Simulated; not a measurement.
## Ru (P6_3/mmc, 2 atoms in the cell): modes against biaxial strain in the (0001) plane, that of a and b

Aim: how do the optical modes of Ru (P6_3/mmc, 2 atoms in the cell) shift and split under this strain?

Method: DFT PBEsol, scalar-relativistic, plane waves, PAW; PAW set soft_1.

## (1) The structure

It takes space group P6_3/mmc (No. 194, hexagonal). Conventional cell: a = 2.706 Å, b = 2.706 Å, c = 4.282 Å, α = 90.00°, β = 90.00°, γ = 120.00°. Nearest to Ru lie 12 Ru at 2.65 to 2.71 Å.

As a file:

```cif
data_structure
_symmetry_space_group_name_H-M 'P 1'
_symmetry_Int_Tables_number 1
_cell_length_a 2.7058
_cell_length_b 2.7058
_cell_length_c 4.2819
_cell_angle_alpha 90.000
_cell_angle_beta 90.000
_cell_angle_gamma 120.000
_cell_volume 27.15
loop_
_atom_site_label
_atom_site_type_symbol
_atom_site_fract_x
_atom_site_fract_y
_atom_site_fract_z
_atom_site_occupancy
Ru1 Ru 0.33333 0.66667 0.25000 1
Ru2 Ru 0.66667 0.33333 0.75000 1
```

## (2) Relaxation

The cell and atoms are relaxed, since residual forces and stress would shift the frequencies.

File input.yaml:

```yaml
crystal:
  lattice:
    - [2.7058, 0.0, 0.0]
    - [-1.3529, 2.3432915376, 0.0]
    - [0.0, 0.0, 4.2819]
  atoms:
    - { symbol: Ru, position: [0.33333333, 0.66666667, 0.25] }
    - { symbol: Ru, position: [0.66666667, 0.33333333, 0.75] }
kpoints:
  mp_grid: { grid: [18, 18, 10] }
hamiltonian:
  xc: pbesol
  pseudopotentials: { kind: paw, paw: { folder: soft_1 }, xc_functional: pbe }
scf:
  occupations: { method: gaussian, width: 0.1 }
output:
  forces: true
  stress: true
  eigenvalues: true
  write_density: true
  write_potential: true
  elf: true
  volumetric_format: npy
relax:
  adjacent_minimum: "off"
  f_tol: 0.005
  max_steps: 80
  cell: { stress_tol: 0.05 }
```

Command:

```sh
$ dft run input.yaml --threads 4 --pin off --max-ram 10240MiB --backend cpu --events-out ev --progress --plain --runs-dir out
```

Numbers of over 12 decimals in the logs are rounded to 6 here.

Output:

```text
Engine: dft, x86_64-unknown-linux-gnu
Pseudopotentials: kind: paw
Pseudopotential: Ru, paw, valence charge 16, recommended cutoff 420 eV (normal), soft_1/Ru.paw
Functional definition: PBEsol
  exchange = pbesol_x
  correlation = pbesol_c
Crystal: 2 atoms, lattice volume = 27.149 Å³
Basis set: ecut = 420 eV, 537 PW (Γ), exchange–correlation on 40×40×60 points (8 copies of the dense FFT grid, shifted against one another)
Bands: 20, of which v1, the nominal top of the filled ones, is band 16 counted from 1 (15 counted from 0)
Symmetry: 24 space group operations
Space group: P63/mmc (ITA 194), of the structure as read, at distance tolerance 3.0e-5 Å
k-points: 222 of 3240
Non-local potential: Ru, projectors of the file, l = 0: 3, l = 1: 2, l = 2: 2, l = 3: 1
PAW form: soft (Blöchl's): semilocal exchange-correlation on the pseudo side does not see the compensation charge
PAW frozen core: Ru, regenerated for the run's functional, and the local potential with it (the file was generated under x = pbe(κ = 0.804, μ = 0.219515), c = pbe(β = 0.066725))
PAW one-centre angular grid: Ru, 590 points (default); XC on 64 Gauss nodes
Initial density: superposition of atomic densities (chi_scale 0.1, normalization cell)
Initial wavefunctions: pseudopotential atomic-orbital guess
Functional: x = pbesol(κ = 0.804, μ = 0.123457), c = pbesol(β = 0.046)
SCF iter   1: F=—  HF=-11634.582468 eV  |F-HF|=—  |Δ(HF+E_count)|=         —  Δρ=1.31e-1  dr2=4.49e0  ethr=3.10e-3  ⟨swp⟩=5.0  Hψ=17320  notcnv=0
preconditioner: auto → none  [metal: Δε(μ)=0.011 eV  Ē_g=6.225 eV  σ=0.100 eV  W_gap=0.06  n_scr=8 (ndim 8)  ℏωp=28.5 eV  f_vac=0.000  D(μ)=1.80/eV (n_scr^D=22)  sad-step TF]
SCF iter   2: F=—  HF=-11633.500338 eV  |F-HF|=—  |Δ(HF+E_count)|=    1.08e0  Δρ=7.02e-2  dr2=1.28e0  ethr=3.10e-3  ⟨swp⟩=2.3  Hψ=8958  notcnv=0  defer=50
SCF iter   3: F=—  HF=-11633.086306 eV  |F-HF|=—  |Δ(HF+E_count)|=   4.14e-1  Δρ=3.99e-3  dr2=1.66e-3  ethr=3.10e-3  ⟨swp⟩=2.0  Hψ=6969  notcnv=0  defer=50
SCF iter   4: F=—  HF=-11633.087952 eV  |F-HF|=—  |Δ(HF+E_count)|=   1.65e-3  Δρ=3.27e-4  dr2=6.97e-6  ethr=5.18e-6  ⟨swp⟩=2.5  Hψ=9909  notcnv=0  defer=47
SCF iter   5: F=—  HF=-11633.087951 eV  |F-HF|=—  |Δ(HF+E_count)|=   9.46e-7  Δρ=1.59e-4  dr2=4.42e-6  ethr=2.18e-8  ⟨swp⟩=2.0  Hψ=7974  notcnv=0  defer=47
SCF iter   6: F=—  HF=-11633.087950 eV  |F-HF|=—  |Δ(HF+E_count)|=   1.54e-6  Δρ=2.72e-5  dr2=1.09e-7  ethr=1.38e-8  ⟨swp⟩=3.0  Hψ=8127  notcnv=0  defer=47
SCF iter   7: F=-11633.087950 eV  HF=-11633.087950 eV  |F-HF|=9.15e-10  |Δ(HF+E_count)|=   4.18e-8  Δρ=3.50e-6  dr2=2.29e-9  ethr=3.13e-10  ⟨swp⟩=8.4  Hψ=25998  notcnv=0
SCF 1 converged in 7 iterations: F = -11633.087950 eV  dr2 = 2.29e-9
  greatest PAW one-centre occupation: 1.000 electrons in one spin orbital (limit 2), on the Ru atom at site 1 (counted from 0), in its partial waves of l = 0
relax step   1: F+E_penalty+E_count = -11633.08794969 eV  Δ(F+E_penalty+E_count) = +0.000e0 eV  max|allowed force component| = 3.469e-17 eV/Å  Δτ_max = 0.0000 Å  P = -6.305 GPa  Ω = 27.149 Å³  (7 SCF iters, dr2 threshold 1.00e-7 eV, accepted)
Crystal: 2 atoms, lattice volume = 26.075 Å³
Initial density: handed on by an earlier stage of this run
Initial wavefunctions: those handed on with the density
iter 1 solved again at ethr=6.49e-6 eV; its pass at ethr=3.10e-3 eV (dr2=2.08e-3 eV) is discarded
SCF iter   1: F=—  HF=-11633.086392 eV  |F-HF|=—  |Δ(HF+E_count)|=         —  Δρ=3.14e-3  dr2=1.65e-3  ethr=6.49e-6  ⟨swp⟩=1.0  Hψ=22943  notcnv=0
preconditioner: auto → none  [metal: Δε(μ)=0.003 eV  Ē_g=6.174 eV  σ=0.100 eV  W_gap=0.02  n_scr=8 (ndim 8)  ℏωp=29.1 eV  f_vac=0.000  D(μ)=1.71/eV (n_scr^D=22)]
SCF iter   2: F=—  HF=-11633.086162 eV  |F-HF|=—  |Δ(HF+E_count)|=   2.30e-4  Δρ=1.36e-3  dr2=1.68e-4  ethr=5.14e-6  ⟨swp⟩=2.0  Hψ=5962  notcnv=0
SCF iter   3: F=—  HF=-11633.086178 eV  |F-HF|=—  |Δ(HF+E_count)|=   1.54e-5  Δρ=3.03e-4  dr2=1.02e-5  ethr=5.24e-7  ⟨swp⟩=1.0  Hψ=4440  notcnv=0
iter 4 did not close the SCF: its close was put off for the readings that it lacked (scf_convergence_deferred on its scf_iter line)
SCF iter   4: F=-11633.086181 eV  HF=-11633.086181 eV  |F-HF|=2.22e-8  |Δ(HF+E_count)|=   2.95e-6  Δρ=2.75e-5  dr2=3.65e-8  ethr=3.19e-8  ⟨swp⟩=2.4  Hψ=7085  notcnv=0
iter 5 did not close the SCF: its close was put off for the readings that it lacked (scf_convergence_deferred on its scf_iter line)
SCF iter   5: F=-11633.086181 eV  HF=-11633.086181 eV  |F-HF|=1.27e-10  |Δ(HF+E_count)|=   4.33e-8  Δρ=1.27e-6  dr2=2.79e-10  ethr=1.14e-10  ⟨swp⟩=2.3  Hψ=7388  notcnv=0
SCF iter   6: F=-11633.086181 eV  HF=-11633.086181 eV  |F-HF|=0.00e0  |Δ(HF+E_count)|=  1.09e-10  Δρ=2.48e-7  dr2=7.01e-12  ethr=1.00e-12  ⟨swp⟩=4.3  Hψ=22091  notcnv=0
SCF 2 converged in 6 iterations: F = -11633.086181 eV  dr2 = 7.01e-12
relax step   2: F+E_penalty+E_count = -11633.08618069 eV  Δ(F+E_penalty+E_count) = +1.769e-3 eV  max|allowed force component| = 9.252e-18 eV/Å  Δτ_max = 0.0000 Å  P = +7.878 GPa  Ω = 26.075 Å³  energy of the carried Pulay correction = +1.673e-3 eV  (6 SCF iters, dr2 threshold 2.00e-7 eV, rejected (line search))
Crystal: 2 atoms, lattice volume = 26.662 Å³
iter 1 solved again at ethr=1.44e-6 eV; its pass at ethr=3.10e-3 eV (dr2=4.59e-4 eV) is discarded
SCF iter   1: F=—  HF=-11633.098957 eV  |F-HF|=—  |Δ(HF+E_count)|=         —  Δρ=1.71e-3  dr2=4.96e-4  ethr=1.44e-6  ⟨swp⟩=1.1  Hψ=22821  notcnv=0
preconditioner: auto → none  [metal: Δε(μ)=0.003 eV  Ē_g=5.991 eV  σ=0.100 eV  W_gap=0.02  n_scr=8 (ndim 8)  ℏωp=28.8 eV  f_vac=0.000  D(μ)=1.77/eV (n_scr^D=22)]
SCF iter   2: F=—  HF=-11633.098895 eV  |F-HF|=—  |Δ(HF+E_count)|=   6.19e-5  Δρ=7.54e-4  dr2=5.29e-5  ethr=1.44e-6  ⟨swp⟩=2.0  Hψ=6008  notcnv=0
SCF iter   3: F=—  HF=-11633.098892 eV  |F-HF|=—  |Δ(HF+E_count)|=   3.14e-6  Δρ=1.63e-4  dr2=3.29e-6  ethr=1.65e-7  ⟨swp⟩=1.0  Hψ=4440  notcnv=0
SCF iter   4: F=—  HF=-11633.098892 eV  |F-HF|=—  |Δ(HF+E_count)|=   6.70e-7  Δρ=1.59e-5  dr2=1.24e-8  ethr=1.03e-8  ⟨swp⟩=2.1  Hψ=6419  notcnv=0
SCF iter   5: F=—  HF=-11633.098892 eV  |F-HF|=—  |Δ(HF+E_count)|=   1.53e-8  Δρ=6.18e-7  dr2=7.06e-11  ethr=3.87e-11  ⟨swp⟩=2.6  Hψ=8066  notcnv=0
SCF iter   6: F=-11633.098892 eV  HF=-11633.098892 eV  |F-HF|=0.00e0  |Δ(HF+E_count)|=  2.18e-11  Δρ=1.29e-7  dr2=1.70e-12  ethr=1.00e-12  ⟨swp⟩=5.7  Hψ=18855  notcnv=0
SCF 3 converged in 6 iterations: F = -11633.098892 eV  dr2 = 1.70e-12
relax step   3: F+E_penalty+E_count = -11633.09889220 eV  Δ(F+E_penalty+E_count) = -1.094e-2 eV  max|allowed force component| = 2.544e-17 eV/Å  Δτ_max = 0.0000 Å  P = -0.265 GPa  Ω = 26.662 Å³  energy of the carried Pulay correction = +7.491e-4 eV  (6 SCF iters, accepted)
[...]
relax step   4: F+E_penalty+E_count = -11633.09894028 eV  Δ(F+E_penalty+E_count) = -4.807e-5 eV  max|allowed force component| = 1.064e-16 eV/Å  Δτ_max = 0.0000 Å  P = -0.001 GPa  Ω = 26.642 Å³  energy of the carried Pulay correction = +7.799e-4 eV  (6 SCF iters, dr2 threshold 2.00e-7 eV, accepted)
Basis set: ecut = 420 eV, 537 PW (Γ), exchange–correlation on 36×36×60 points (8 copies of the dense FFT grid, shifted against one another)
Initial wavefunctions: pseudopotential atomic-orbital guess (no wavefunctions were taken with the density)
iter 1 solved again at ethr=1.64e-8 eV; its pass at ethr=3.10e-3 eV (dr2=5.25e-6 eV) is discarded
SCF iter   1: F=—  HF=-11633.098189 eV  |F-HF|=—  |Δ(HF+E_count)|=         —  Δρ=3.46e-5  dr2=3.49e-8  ethr=1.64e-8  ⟨swp⟩=3.6  Hψ=31927  notcnv=0
SCF iter   2: F=—  HF=-11633.098178 eV  |F-HF|=—  |Δ(HF+E_count)|=   1.07e-5  Δρ=1.68e-5  dr2=6.11e-9  ethr=1.09e-10  ⟨swp⟩=2.5  Hψ=7947  notcnv=0
SCF iter   3: F=—  HF=-11633.098178 eV  |F-HF|=—  |Δ(HF+E_count)|=   2.30e-8  Δρ=2.44e-6  dr2=2.61e-10  ethr=1.91e-11  ⟨swp⟩=2.9  Hψ=6684  notcnv=0
iter 4 did not close the SCF: its close was put off for the readings that it lacked (scf_convergence_deferred on its scf_iter line)
SCF iter   4: F=-11633.098178 eV  HF=-11633.098178 eV  |F-HF|=1.82e-12  |Δ(HF+E_count)|=  4.69e-10  Δρ=1.60e-7  dr2=1.13e-12  ethr=1.00e-12  ⟨swp⟩=2.9  Hψ=8011  notcnv=0
iter 5 did not close the SCF: its close was put off for the readings that it lacked (scf_convergence_deferred on its scf_iter line)
SCF iter   5: F=-11633.098178 eV  HF=-11633.098178 eV  |F-HF|=0.00e0  |Δ(HF+E_count)|=    0.00e0  Δρ=2.72e-8  dr2=1.29e-13  ethr=1.00e-12  ⟨swp⟩=1.0  Hψ=4440  notcnv=0
iter 6 did not close the SCF: its close was put off for the readings that it lacked (scf_convergence_deferred on its scf_iter line)
SCF iter   6: F=-11633.098178 eV  HF=-11633.098178 eV  |F-HF|=1.82e-12  |Δ(HF+E_count)|=  1.82e-12  Δρ=5.32e-9  dr2=2.08e-15  ethr=1.00e-12  ⟨swp⟩=1.0  Hψ=4440  notcnv=0
iter 7 did not close the SCF: its close was put off for the readings that it lacked (scf_convergence_deferred on its scf_iter line)
SCF iter   7: F=-11633.098178 eV  HF=-11633.098178 eV  |F-HF|=5.46e-12  |Δ(HF+E_count)|=  3.64e-12  Δρ=1.71e-9  dr2=4.20e-16  ethr=1.00e-12  ⟨swp⟩=1.0  Hψ=4440  notcnv=0
SCF iter   8: F=-11633.098178 eV  HF=-11633.098178 eV  |F-HF|=1.82e-12  |Δ(HF+E_count)|=  3.64e-12  Δρ=1.26e-10  dr2=3.26e-18  ethr=1.00e-12  ⟨swp⟩=1.9  Hψ=10764  notcnv=0
SCF 5 converged in 8 iterations: F = -11633.098178 eV  dr2 = 3.26e-18
relax step   5: F+E_penalty+E_count = -11633.09817846 eV  Δ(F+E_penalty+E_count) = +7.618e-4 eV  max|allowed force component| = 1.018e-16 eV/Å  Δτ_max = 0.0000 Å  P = -0.024 GPa  Ω = 26.642 Å³  stress off target by 2.87e-2 GPa  SCF on the basis re-selected at this cell (its energy is not comparable with the rows above)  (8 SCF iters)
basis re-selected at this cell: Δ(F+E_penalty+E_count) = +7.618e-4 eV, ΔP = -0.023 GPa vs the last step (what re-selecting the basis moved, of the pressure what is left beyond the Pulay correction that the steps carried, after the strain that the cell walked since its last selection, with what the two solves' SCF thresholds leave and, on support functions, any second-order correction that the steps lacked; it is no measure of the basis error at this ecutwfc). The dense FFT grid was sized anew with the basis: this SCF ran on 18×18×30 points, the steps before it on 20×20×30, so part of this shift can come from that change (see relax.cell in the input reference). [rest of the remark cut]
SCF converged after 8 iterations
Free energy (F): -11633.098178 eV
Harris-Foulkes:  -11633.098178 eV  (|F-HF|=1.82e-12)
Internal energy: -11633.089318 eV  (E = F + TS)
E sigma→0 (E₀):  -11633.093748 eV
Entropy (-TS):   -0.008861 eV (-4.430 meV/atom)
Fermi energy:    23.720504 eV
--- Per-component energies (eV) ---
  E_band       = -100.670251
  E_kinetic    = 921.638555
  E_local      = -2500.926624  (includes V_loc(G=0)·N_el)
  E_nonlocal   = 828.515652
  E_hartree    = 826.725418
  E_xc         = -338.989037
  E_vxc        = -430.099468  (∫ρ·V_xc dr)
  E_paw        = -6879.993261  (= ΣΔE_a)
  E_vpaw       = -573.250376  (= ΣTr[D̂ρ^β])
  E_aug_tail   = 0.001173  (compensation charges beyond the density's cutoff)
  E_ewald      = -4490.567789
  E_core_change = 0.506593  (= ΣΔE_core)
  E_smearing   = -0.008861  (= −TS)
  E_closure    = 0.000000  (closes the sum)
  Σ components = -11633.098178   (vs F -11633.098178, Δ=0.00e0)
--- Forces (eV/Å), atoms counted from 1 ---
  atom   1  Ru    -0.00000000    -0.00000000    -0.00000000
  atom   2  Ru     0.00000000     0.00000000     0.00000000
  max |Σ_I F_I| component: 4.63e-18 eV/Å
--- Stress (GPa, compression-positive) ---
       -0.028727       0.000000       0.000000
        0.000000      -0.028727      -0.000000
        0.000000      -0.000000      -0.015487
  P = ⅓ Tr σ = -0.0243 GPa (-0.243 kbar)
--- Band table (eV; the first three rows and the last of 222) ---
  k-point 0: bands = [... 12 lower, 21.2354, 21.7527, 21.7527, 22.2894, 22.2894, 24.9583, 24.9583, 24.9889]
  k-point 1: bands = [... 12 lower, 21.1770, 21.6830, 21.6830, 22.4527, 22.4527, 24.6091, 24.9668, 24.9668]
  k-point 2: bands = [... 12 lower, 21.0214, 21.5016, 21.5016, 22.8445, 22.8445, 23.6796, 24.9603, 24.9603]
  k-point 221: bands = [... 12 lower, 20.9286, 20.9286, 22.5021, 22.5021, 25.0001, 25.0001, 32.3018, 32.3018]
--- Relaxed structure (4 steps of the walk, 3 accepted, 1 SCFs on fresh bases) ---
  F+E_penalty+E_count = -11633.09817846 eV   max|allowed force component| = 1.018e-16 eV/Å   (the final SCF, on the basis selected at the relaxed cell)
  cell:  # Å, volume = 26.6419 Å³
    - [2.689685, 0.0, 0.0]
    - [-1.344842, 2.329335, -5.57170542618494e-19]
    - [0.0, -1.018118534624168e-18, 4.252380]
  atoms:
    - { symbol: Ru, position: [0.333333, 0.666667, 0.250000] }
    - { symbol: Ru, position: [0.666667, 0.333333, 0.750000] }
```

Run time: 25 s. Hardware: 4 threads of Intel Xeon at 2.50GHz (Skylake/Cascade Lake), shared host; peak memory 0.43 GiB; 73 s of CPU time.

Relaxation path:

| step | energy less that of the first step (eV) | largest force component (eV/Å) | pressure (GPa) | volume (Å³) |
| --- | --- | --- | --- | --- |
| 1 | 0.0000 | 0.0000 | -6.31 | 27.15 |
| 2 | 0.0018 | 0.0000 | 7.88 | 26.08 |
| 3 | -0.0109 | 0.0000 | -0.26 | 26.66 |
| 4 | -0.0110 | 0.0000 | 0.00 | 26.64 |
| 5* | -0.0102 | 0.0000 | -0.02 | 26.64 |

Relaxation steps marked * repeat the geometry before them on a plane-wave basis chosen anew for their cell, so energy and pressure can jump there. Relaxation step 2 was tried and not accepted.

Forces are held to the 24 operations that the run works with; a distortion that breaks them can't arise in this run.

| conventional cell, symmetrised | before | after | change |
| --- | --- | --- | --- |
| a (Å) | 2.706 | 2.690 | -0.6 % |
| b (Å) | 2.706 | 2.690 | -0.6 % |
| c (Å) | 4.282 | 4.252 | -0.7 % |
| volume (Å³/atom) | 13.57 | 13.32 | -1.9 % |

The relaxed structure:

```xyz
2
Lattice="2.6897 0.0000 0.0000 -1.3448 2.3293 0.0000 0.0000 0.0000 4.2524" Properties=species:S:1:pos:R:3 pbc="T T T"
Ru    0.0000    1.5529    1.0631
Ru    1.3448    0.7764    3.1893
```

This step gave:

* pressure: -0.02431 GPa
* volume per atom: 13.32 Å³
* gap on the k-mesh: 0 eV

Valence density in the ac plane at fractional y = 0.333, with atoms of Ru within 0.2 Å of it. It is the smooth field of the valence electrons, not physical close to the nuclei.

Ten even steps from '_' (0 e/Å³) to '@' (12 e/Å³):
```
____________________________
______________..::::::..____
____________..::==++++--::__
____________::==**%%##**--..
__________..--++%%@@@@##==::
__________..--++%%@@@@##==::
____________::==**%%##**--..
____________..::==++++--::__
______________..::::::..____
____________________________
____________________________
____________________________
____________________________
____________________________
____....____________________
__........__________________
__........__________________
____....____________________
____________________________
____________________________
____________________________
____________________________
```
Columns run along a (2.7 Å), rows up along c (4.3 Å). Atoms in or near the plane, at fractional coordinates: Ru at (0.67, 0.75).

Electrostatic potential energy in the ac plane at fractional y = 0.333, with atoms of Ru within 0.2 Å of it. With pseudopotentials it is smooth inside the atoms' cores, unlike the true potential.

Ten even steps from '_' (-72 eV) to '@' (24 eV):
```
@@@@@@@@@@@@@@%%######%%%%@@
@@@@@@@@@@@@%%**++====++##%%
%%@@@@@@@@%%**==::....::==##
%%@@@@@@@@##==::______..--++
##@@@@@@%%**==..________::++
##@@@@@@%%##==..________::++
%%@@@@@@@@##==::______..--++
%%@@@@@@@@%%**==::....::==##
@@@@@@@@@@@@%%**++====++##%%
@@@@@@@@@@@@@@%%######%%%%@@
@@@@@@@@@@@@@@@@@@@@@@@@@@@@
@@@@@@@@@@@@@@@@@@@@@@@@@@@@
@@@@@@@@@@@@@@@@@@@@@@@@@@@@
%%%%##%%%%@@@@@@@@@@@@@@@@@@
%%##****##%%@@@@@@@@@@@@@@@@
##********%%@@@@@@@@@@@@@@%%
##********%%@@@@@@@@@@@@@@%%
%%##****##%%@@@@@@@@@@@@@@@@
%%%%##%%%%@@@@@@@@@@@@@@@@@@
@@@@@@@@@@@@@@@@@@@@@@@@@@@@
@@@@@@@@@@@@@@@@@@@@@@@@@@@@
@@@@@@@@@@@@@@@@@@@@@@@@@@@@
```
Columns run along a (2.7 Å; values clipped at the 3rd and 97th percentile), rows up along c (4.3 Å). Atoms in or near the plane, at fractional coordinates: Ru at (0.67, 0.75).

ELF in the ac plane at fractional y = 0.333, with atoms of Ru within 0.2 Å of it. It is the smooth field of the valence electrons, not physical close to the nuclei.

Ten even steps from '_' (0.21) to '@' (0.61):
```
..::::::........::----::....
__..::::____::++######**==::
..__::..__::++%%@@@@@@@@##==
::........--##@@@@@@@@@@@@**
--..::....==%%@@%%**##@@@@##
--..::....==%%@@%%**##@@@@##
::........--##@@@@@@@@@@@@**
..__::..__::++%%@@@@@@@@##==
__..::::____::++######**==::
..::::::........::----::....
::........::....________....
..________..::::........::::
__________....::::::::::::..
..::::::::......::::::::..__
::======--::......::::..__..
--++**++==--..__........__..
--++**++==--..__........__..
::======--::......::::..__..
..::::::::......::::::::..__
__________....::::::::::::..
..________..::::........::::
::........::....________....
```
Columns run along a (2.7 Å), rows up along c (4.3 Å). Atoms in or near the plane, at fractional coordinates: Ru at (0.67, 0.75).

In this step the volume went from 13.57 to 13.32 Å³/atom.

(Part 1 of 3 ends here.)

[Logs are printed without paths, hosts, clocks, repeated set-up lines and the standing remarks that a program may print on its own settings, such as how far it seeks lower states.]

[Hosts, paths, dates, database ids (printed as entryN), source tags and the programs' standing remarks are cut or masked in the printed files.]
